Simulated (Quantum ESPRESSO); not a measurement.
# 2H-MoSe2, layer by layer, part 6 of 8

Wanted: polarisability and band edges of 2H-MoSe2, layer by layer.

Quantum ESPRESSO 7.5; plane-wave DFT, PBE, GBRV ultrasoft pseudopotentials.

So far. Step 8 (Bands along a path, 1 layer: no field): Along this path the valence top lies at K and the conduction bottom at K. Step 12 (Band structure, 1 layer: spin-orbit coupling): Along this path the valence top lies at K and the conduction bottom at K.

### 13. Variable-cell relaxation, 2 layers

Level of this step: plane-wave DFT, PBE-D3(BJ), GBRV ultrasoft pseudopotentials (Quantum ESPRESSO 7.5).

System of this step: 2H-MoSe2, 2 layers, AA' stacking. The cell holds 6 atoms: 4 Se and 2 Mo. Its edges and angles: a = 3.320 Å, b = 3.320 Å, c = 27.362 Å, α = 90.0°, β = 90.0°, γ = 120.0°. It derives from MoSe2. Vacuum lies along c.

Input file n2.relax.in:

```
&control
  prefix = 'n2.relax'
  outdir = './out'
  pseudo_dir = './pseudo'
  nstep = 50
  forc_conv_thr = 0.0004
  calculation = 'vc-relax'
  etot_conv_thr = 1e-06
/
&system
  ibrav = 0
  nat = 6
  ntyp = 2
  ecutwfc = 50
  ecutrho = 250
  vdw_corr = 'grimme-d3'
  dftd3_version = 4
  occupations = 'smearing'
  smearing = 'fd'
  degauss = 0.004
/
&electrons
  conv_thr = 1e-09
  mixing_beta = 0.4
  electron_maxstep = 120
  mixing_mode = 'plain'
/
&ions
/
&cell
  cell_dofree = '2Dxy'
  press_conv_thr = 0.3
/
ATOMIC_SPECIES
  Se  78.9710  se_pbe_v1.uspp.F.UPF
  Mo  95.9500  mo_pbe_v1.uspp.F.UPF
CELL_PARAMETERS angstrom
  3.32000000000000 0.00000000000000 0.00000000000000
  -1.66000000000000 2.87520434056434 0.00000000000000
  0.00000000000000 0.00000000000000 27.36212734710064
ATOMIC_POSITIONS crystal
  Se  0.333333333333 0.666666666667 0.310648360494
  Mo  0.000000000000 0.000000000000 0.375173015846
  Se  0.333333333333 0.666666666667 0.439697671198
  Se  0.000000000000 0.000000000000 0.560302328802
  Mo  0.333333333333 0.666666666667 0.624826984154
  Se  0.000000000000 0.000000000000 0.689351639506
K_POINTS automatic
  12 12 1 0 0 0
```

On the command line:

```bash
> OMP_NUM_THREADS=1 mpirun -n 4 pw.x -nk 4 -in n2.relax.in > n2.relax.out
```

Output:

```text
[banner, memory and clock lines left out]
Program PWSCF v.7.5 starts

          URL

     Message from routine setup:
     using ibrav=0 with symmetry is DISCOURAGED, use correct ibrav instead

     G-vector sticks info

     bravais-lattice index     =            0
     lattice parameter (alat)  =       6.2739  a.u.
     unit-cell volume          =    1762.5979 (a.u.)^3
     number of atoms/cell      =            6
     number of atomic types    =            2
     number of electrons       =        52.00
     number of Kohn-Sham states=           31
     kinetic-energy cutoff     =      50.0000  Ry
     charge density cutoff     =     250.0000  Ry
     scf convergence threshold =      1.0E-09
     mixing beta               =       0.4000
     number of iterations used =            8  plain     mixing
     energy convergence thresh.=      1.0E-06
     force convergence thresh. =      4.0E-04
     press convergence thresh. =      3.0E-01
     Exchange-correlation= SLA  PW   PBE  PBE
                           (   1   4   3   4   0   0   0)
     nstep                     =           50

     celldm(1)=   6.273891  celldm(2)=   0.000000  celldm(3)=   0.000000
     celldm(4)=   0.000000  celldm(5)=   0.000000  celldm(6)=   0.000000

     crystal axes: (cart. coord. in units of alat)
               a(1) = (   1.000000   0.000000   0.000000 )
               a(2) = (  -0.500000   0.866025   0.000000 )
               a(3) = (   0.000000   0.000000   8.241605 )

     reciprocal axes: (cart. coord. in units 2 pi/alat)
               b(1) = (  1.000000  0.577350 -0.000000 )
               b(2) = (  0.000000  1.154701  0.000000 )
               b(3) = (  0.000000 -0.000000  0.121336 )

     PseudoPot. # 1 for Se read from file:
     ./pseudo/se_pbe_v1.uspp.F.UPF
     Pseudo is Ultrasoft + core correction, Zval =  6.0
     Generated by new atomic code, or converted to UPF format
     Using radial grid of  877 points,  6 beta functions with:
                l(1) =   0
                l(2) =   0
                l(3) =   1
                l(4) =   1
                l(5) =   2
                l(6) =   2
     Q(r) pseudized with  8 coefficients,  rinner =    1.300   1.300   1.300
                                                       1.300   1.300

     PseudoPot. # 2 for Mo read from file:
     ./pseudo/mo_pbe_v1.uspp.F.UPF
     Pseudo is Ultrasoft + core correction, Zval = 14.0
     Generated by new atomic code, or converted to UPF format
     Using radial grid of  889 points,  6 beta functions with:
                l(1) =   0
                l(2) =   0
                l(3) =   1
                l(4) =   1
                l(5) =   2
                l(6) =   2
     Q(r) pseudized with  6 coefficients,  rinner =    1.000   1.000   1.000
                                                       1.000   1.000

     atomic species   valence    mass     pseudopotential
     Se                6.00    78.97100     Se( 1.00)
     Mo               14.00    95.95000     Mo( 1.00)

     12 Sym. Ops., with inversion, found ( 6 have fractional translation)

   Cartesian axes

     site n.     atom                  positions (alat units)
         1        Se     tau(   1) = (  -0.0000000   0.5773503   2.5602410  )
         2        Mo     tau(   2) = (   0.0000000   0.0000000   3.0920277  )
         3        Se     tau(   3) = (  -0.0000000   0.5773503   3.6238144  )
         4        Se     tau(   4) = (   0.0000000   0.0000000   4.6177903  )
         5        Mo     tau(   5) = (  -0.0000000   0.5773503   5.1495770  )
         6        Se     tau(   6) = (   0.0000000   0.0000000   5.6813637  )

     DFT-D3 Dispersion Correction (3-body terms):
       Reference C6 values for interpolation:

         atom   Coordination number   C6
         Se         0.000           427.35
         Se         0.990           427.57
         Se         1.981           421.05
         Mo         0.000          1691.79
         Mo         1.942          1004.01
         Mo        11.056           674.22

       Values used:

         atom   Coordination number  R0_AB[au]  C6      C8
         Se         3.818            3.332    421.05  29958.36
         Mo         8.786            3.547    674.22  77634.20
         Se         3.902            3.332    421.05  29958.36
         Se         3.902            3.332    421.05  29958.36
         Mo         8.786            3.547    674.22  77634.20
         Se         3.818            3.332    421.05  29958.36

         Molecular C6 ( Ry / a.u.^6 ) =     17945.55

     number of k points=    19  Fermi-Dirac smearing, width (Ry)=  0.0040
                       cart. coord. in units 2pi/alat
        k(    1) = (   0.0000000   0.0000000   0.0000000), wk =   0.0138889
        k(    2) = (   0.0000000   0.0962250   0.0000000), wk =   0.0833333
        k(    3) = (   0.0000000   0.1924501   0.0000000), wk =   0.0833333
        k(    4) = (   0.0000000   0.2886751   0.0000000), wk =   0.0833333
        k(    5) = (   0.0000000   0.3849002   0.0000000), wk =   0.0833333
        k(    6) = (   0.0000000   0.4811252   0.0000000), wk =   0.0833333
        k(    7) = (   0.0000000  -0.5773503   0.0000000), wk =   0.0416667
        k(    8) = (   0.0833333   0.1443376   0.0000000), wk =   0.0833333
        k(    9) = (   0.0833333   0.2405626   0.0000000), wk =   0.1666667
        k(   10) = (   0.0833333   0.3367877   0.0000000), wk =   0.1666667
        k(   11) = (   0.0833333   0.4330127   0.0000000), wk =   0.1666667
        k(   12) = (   0.0833333   0.5292377   0.0000000), wk =   0.1666667
        k(   13) = (   0.1666667   0.2886751   0.0000000), wk =   0.0833333
        k(   14) = (   0.1666667   0.3849002   0.0000000), wk =   0.1666667
        k(   15) = (   0.1666667   0.4811252   0.0000000), wk =   0.1666667
        k(   16) = (   0.1666667   0.5773503   0.0000000), wk =   0.0833333
        k(   17) = (   0.2500000   0.4330127   0.0000000), wk =   0.0833333
        k(   18) = (   0.2500000   0.5292377   0.0000000), wk =   0.1666667
        k(   19) = (   0.3333333   0.5773503   0.0000000), wk =   0.0277778

     Dense  grid:   117645 G-vectors     FFT dimensions: (  36,  36, 270)

     Smooth grid:    84107 G-vectors     FFT dimensions: (  30,  30, 240)

     Initial potential from superposition of free atoms

     starting charge      51.9976, renormalised to      52.0000

     negative rho (up, down):  3.057E-03 0.000E+00
     Starting wfcs are   42 randomized atomic wfcs

     per-process dynamical memory:   118.6 Mb

     Self-consistent Calculation

     iteration #  1     ecut=    50.00 Ry     beta= 0.40
[...]
1.4733   1.7533   4.0584   4.2565   4.3538   4.5902   4.6555

          k = 0.0000 0.2912 0.0000 ( 10488 PWs)   bands (ev):

   -58.7980 -58.7980 -32.9396 -32.9396 -32.9170 -32.9170 -32.8144 -32.8144
   -11.5938 -11.4358 -10.9127 -10.7327  -3.0540  -2.5264  -1.7893  -1.6274
    -1.5098  -1.1829  -0.1293  -0.0824   0.4822   0.5816   0.6258   0.8534
     1.1771   1.2475   3.7249   4.0982   4.2285   4.3718   4.4959

          k = 0.0000 0.3883 0.0000 ( 10514 PWs)   bands (ev):

   -58.7920 -58.7920 -32.9826 -32.9825 -32.9255 -32.9255 -32.8297 -32.8297
   -11.1140 -10.9763 -10.6408 -10.5054  -3.1279  -2.8774  -2.3375  -2.0705
    -1.9172  -1.6114  -0.4929  -0.4412   0.1629   0.4790   0.9430   0.9510
     1.0311   1.0698   3.8285   3.9984   4.1030   4.1863   4.8883

          k = 0.0000 0.4853 0.0000 ( 10522 PWs)   bands (ev):

   -58.7876 -58.7876 -33.0301 -33.0301 -32.9152 -32.9152 -32.8408 -32.8408
   -10.6985 -10.5941 -10.4113 -10.3286  -3.6020  -3.4189  -2.7511  -2.5919
    -2.0062  -1.6420  -0.7300  -0.6754   0.0202   0.2443   1.0792   1.2010
     1.2058   1.3229   3.9347   3.9872   4.1186   4.3617   5.2135

          k =-0.0000-0.5824 0.0000 ( 10536 PWs)   bands (ev):

   -58.7859 -58.7859 -33.0474 -33.0473 -32.9114 -32.9114 -32.8449 -32.8449
   -10.5225 -10.4435 -10.3167 -10.2660  -3.8251  -3.6438  -2.9265  -2.7984
    -2.0260  -1.6719  -0.8119  -0.7563  -0.0011   0.1575   1.2552   1.2834
     1.3070   1.4246   3.9407   3.9679   4.2936   4.4657   5.3210

          k = 0.0841 0.1456 0.0000 ( 10439 PWs)   bands (ev):

   -58.8055 -58.8055 -32.9570 -32.9569 -32.8344 -32.8343 -32.7964 -32.7964
   -12.1003 -11.9309 -11.2040 -10.9861  -3.4953  -2.8752  -0.8860  -0.8262
    -0.7997  -0.2102   0.1120   0.1274   0.2889   0.3330   0.9920   1.3037
     1.5246   1.9096   4.2146   4.3295   4.3397   4.6194   4.6877

          k = 0.0841 0.2427 0.0000 ( 10486 PWs)   bands (ev):

   -58.8002 -58.8002 -32.9448 -32.9448 -32.8897 -32.8897 -32.8120 -32.8120
   -11.7528 -11.5904 -11.0035 -10.8107  -3.1497  -2.5598  -1.4730  -1.4139
    -1.2528  -0.8156  -0.3005  -0.2126   0.3703   0.3920   0.9363   1.1899
     1.3372   1.4357   3.7162   4.0556   4.2395   4.3277   4.4476

          k = 0.0841 0.3397 0.0000 ( 10520 PWs)   bands (ev):

   -58.7942 -58.7942 -32.9527 -32.9527 -32.9307 -32.9307 -32.8302 -32.8301
   -11.3012 -11.1537 -10.7449 -10.5900  -2.9621  -2.5932  -2.0631  -1.8233
    -1.7203  -1.5146  -0.7136  -0.5589   0.4735   0.5120   0.6389   0.8139
     1.2031   1.2288   3.5721   3.9668   4.1489   4.2850   4.5297

          k = 0.0841 0.4368 0.0000 ( 10527 PWs)   bands (ev):

   -58.7890 -58.7890 -33.0068 -33.0068 -32.9185 -32.9185 -32.8458 -32.8458
   -10.8446 -10.7248 -10.4879 -10.3825  -3.3041  -3.1143  -2.5284  -2.3765
    -1.9479  -1.6065  -0.8753  -0.7477   0.2363   0.4136   0.5025   0.5920
     1.3696   1.4024   3.7355   4.0064   4.1830   4.2937   4.9559

          k = 0.0841 0.5339 0.0000 ( 10543 PWs)   bands (ev):

   -58.7859 -58.7859 -33.0377 -33.0377 -32.9114 -32.9114 -32.8548 -32.8548
   -10.5340 -10.4503 -10.3179 -10.2609  -3.6733  -3.4969  -2.8710  -2.7769
    -1.9926  -1.6444  -0.8972  -0.8407   0.0233   0.2331   0.5664   0.6919
     1.5409   1.6315   3.9326   4.0049   4.2911   4.4751   5.3289

          k = 0.1681 0.2912 0.0000 ( 10505 PWs)   bands (ev):

   -58.7950 -58.7950 -32.9375 -32.9375 -32.9326 -32.9326 -32.8347 -32.8347
   -11.3677 -11.2173 -10.7815 -10.6200  -2.9100  -2.4651  -1.8346  -1.7622
    -1.5298  -1.3274  -1.0628  -0.7478   0.2592   0.2671   0.9671   1.0353
     1.2653   1.2856   3.4320   3.8624   4.1911   4.2574   4.3123

          k = 0.1681 0.3883 0.0000 ( 10546 PWs)   bands (ev):

   -58.7898 -58.7898 -32.9825 -32.9825 -32.9204 -32.9204 -32.8597 -32.8597
   -10.9295 -10.8019 -10.5305 -10.4120  -3.0078  -2.8037  -2.2330  -2.1531
    -1.8264  -1.6037  -1.2381  -0.8946  -0.1434  -0.0746   0.6024   0.7158
     1.3723   1.4097   3.5096   3.9744   4.2471   4.3087   4.5064

          k = 0.1681 0.4853 0.0000 ( 10562 PWs)   bands (ev):

   -58.7859 -58.7859 -33.0144 -33.0144 -32.9114 -32.9114 -32.8788 -32.8788
   -10.5561 -10.4642 -10.3197 -10.2516  -3.3047  -3.1487  -2.7402  -2.7146
    -1.8840  -1.5786  -1.1764  -0.9185  -0.3649  -0.2038   0.1659   0.3871
     1.5622   1.6456   3.7903   4.0508   4.3587   4.4926   4.7882

          k = 0.1681 0.5824 0.0000 ( 10565 PWs)   bands (ev):

   -58.7845 -58.7845 -33.0259 -33.0259 -32.9081 -32.9081 -32.8859 -32.8859
   -10.3987 -10.3348 -10.2332 -10.1956  -3.4459  -3.2850  -2.9314  -2.9250
    -1.9403  -1.6224  -1.0877  -0.9295  -0.3862  -0.2131  -0.0286   0.2334
     1.6941   1.8066   3.8522   3.9227   4.5697   4.6810   4.8953

          k = 0.2522 0.4368 0.0000 ( 10559 PWs)   bands (ev):

   -58.7859 -58.7859 -32.9989 -32.9989 -32.9114 -32.9114 -32.8947 -32.8947
   -10.5668 -10.4712 -10.3205 -10.2472  -3.0681  -2.9342  -2.7021  -2.6231
    -1.7019  -1.5846  -1.2625  -0.9691  -0.8897  -0.7222   0.2398   0.4627
     1.5456   1.6227   3.7099   4.0455   4.3586   4.4978   4.5594

          k = 0.2522 0.5339 0.0000 ( 10566 PWs)   bands (ev):

   -58.7837 -58.7837 -33.0023 -33.0023 -32.9208 -32.9208 -32.9063 -32.9063
   -10.3257 -10.2727 -10.1832 -10.1534  -3.0848  -2.9712  -2.9473  -2.9105
    -1.8214  -1.6166  -1.3729  -1.1918  -1.0219  -0.8492  -0.0698   0.1617
     1.7885   1.8965   3.6776   3.7523   4.4273   4.8308   4.8870

          k = 0.3363 0.5824 0.0000 ( 10569 PWs)   bands (ev):

   -58.7829 -58.7829 -32.9831 -32.9831 -32.9510 -32.9510 -32.9044 -32.9044
   -10.2193 -10.2193 -10.1241 -10.1241  -3.1624  -3.0435  -2.6123  -2.6123
    -2.1036  -1.9372  -1.5106  -1.5106  -0.9461  -0.9461  -0.0790  -0.0790
     1.9457   2.0578   3.5275   3.5275   4.3081   4.8733   5.1251

     the Fermi energy is     2.8139 ev

!    total energy              =    -453.55747097 Ry
     estimated scf accuracy    <          1.2E-10 Ry
     smearing contrib. (-TS)   =      -0.00000017 Ry
     internal energy E=F+TS    =    -453.55747080 Ry

     The total energy is F=E-TS. E is the sum of the following terms:
     one-electron contribution =   -2955.29740392 Ry
     hartree contribution      =    1484.49698250 Ry
     xc contribution           =    -157.72282096 Ry
     ewald contribution        =    1175.13733877 Ry
     DFT-D3 Dispersion         =      -0.17156718 Ry

     convergence has been achieved in  12 iterations

     negative rho (up, down):  2.880E-03 0.000E+00

     Forces acting on atoms (cartesian axes, Ry/au):

     atom    1 type  1   force =     0.00000000    0.00000000   -0.00600012
     atom    2 type  2   force =    -0.00000000   -0.00000000    0.00018836
     atom    3 type  1   force =    -0.00000000   -0.00000000    0.00555316
     atom    4 type  1   force =     0.00000000    0.00000000   -0.00555316
     atom    5 type  2   force =     0.00000000    0.00000000   -0.00018836
     atom    6 type  1   force =    -0.00000000   -0.00000000    0.00600012

     Total force =     0.011565     Total SCF correction =     0.000078

     Computing stress (Cartesian axis) and pressure

     negative rho (up, down):  2.880E-03 0.000E+00
          total   stress  (Ry/bohr**3)                   (kbar)     P=        1.60
  -0.00000455  -0.00000000   0.00000000           -0.67       -0.00        0.00
   0.00000000  -0.00000455   0.00000000            0.00       -0.67        0.00
   0.00000000   0.00000000   0.00004182            0.00        0.00        6.15

     Energy error            =      3.1E-04 Ry
     Gradient error          =      6.0E-03 Ry/Bohr
     Cell gradient error     =      6.7E-01 kbar

     number of scf cycles    =  16
     number of bfgs steps    =  15

     enthalpy           old  =    -453.5571563723 Ry
     enthalpy           new  =    -453.5574709739 Ry

     CASE: enthalpy          _new < enthalpy          _old

     new trust radius        =       0.0286896561 bohr
     new conv_thr            =       0.0000000002 Ry

     new unit-cell volume =   1728.66306 a.u.^3 (   256.16144 Ang^3 )
     density =      3.29166 g/cm^3

CELL_PARAMETERS (angstrom)
   3
```

Elapsed: 15 min, on 4 MPI ranks of Arm Neoverse V2, shared host; peak memory 1.1 GiB; 61 min of CPU time.

Step by step:

```tsv
step	energy less that of the first step (eV)	largest force (eV/Å)	volume (Å³)
1	0.0000	1.4875	261.19
2	-0.1925	1.0216	258.38
3	-0.3117	0.4571	255.46
4	-0.3345	0.0526	253.57
5	-0.3350	0.0527	253.88
6	-0.3356	0.0702	254.29
7	-0.3363	0.0708	254.75
8	-0.3370	0.0570	255.27
9	-0.3378	0.0412	255.82
10	-0.3384	0.0684	256.17
11	-0.3393	0.0917	256.39
12	-0.3409	0.1169	256.59
13	-0.3434	0.1422	256.77
14	-0.3474	0.1634	256.87
15	-0.3530	0.1732	256.87
16	-0.3573	0.1543	256.68
17	-0.3594	0.1128	256.16
18	-0.3614	0.0104	255.10
19	-0.3614	0.0033	255.18
20	-0.3614	0.0000	255.22
21	-0.3606	0.0025	255.22
```

```tsv
cell as run	before	after	change
a (Å)	3.320	3.282	-1.1 %
b (Å)	3.320	3.282	-1.1 %
```

The atoms that moved most (Å, along periodic axes as changes of fractional coordinates times the final cell, across vacuum about the mean position):

```tsv
atom	dx	dy	dz	length
Se6	0.000	0.000	-0.291	0.291
Se1	0.000	0.000	0.291	0.291
Mo2	0.000	0.000	0.200	0.200
Mo5	0.000	0.000	-0.200	0.200
Se4	0.000	0.000	-0.108	0.108
Se3	0.000	0.000	0.108	0.108
```

Final coordinates:

```xyz
6
Lattice="3.2819 0.0000 0.0000 -1.6409 2.8422 0.0000 0.0000 0.0000 27.3621" Properties=species:S:1:pos:R:3
Se    0.0000    1.8948    8.7911
Mo    0.0000    0.0000   10.4651
Se    0.0000    1.8948   12.1392
Se    0.0000    0.0000   15.2229
Mo    0.0000    1.8948   16.8970
Se    0.0000    0.0000   18.5710
```

 The last row is no step: it is a fresh SCF in the final cell with a new plane-wave basis, +1 meV from the row before.

Numbers from this step:

* free energy: -6170.9671 eV
* Fermi energy: 2.825 eV

(Continued in part 7 of 8.)

[Logs are printed without paths, hosts, clocks, repeated set-up lines and the standing remarks that a program may print on its own settings, such as how far it seeks lower states.]

[Hosts, paths, dates, database ids (printed as entryN), source tags and the programs' standing remarks are cut or masked in the printed files.]

[Maps of the electrostatic potential energy from the unnamed code leave out the sawtooth potential of an applied field or a dipole correction, so their vacuum need not be flat; planar profiles and work functions include it.]
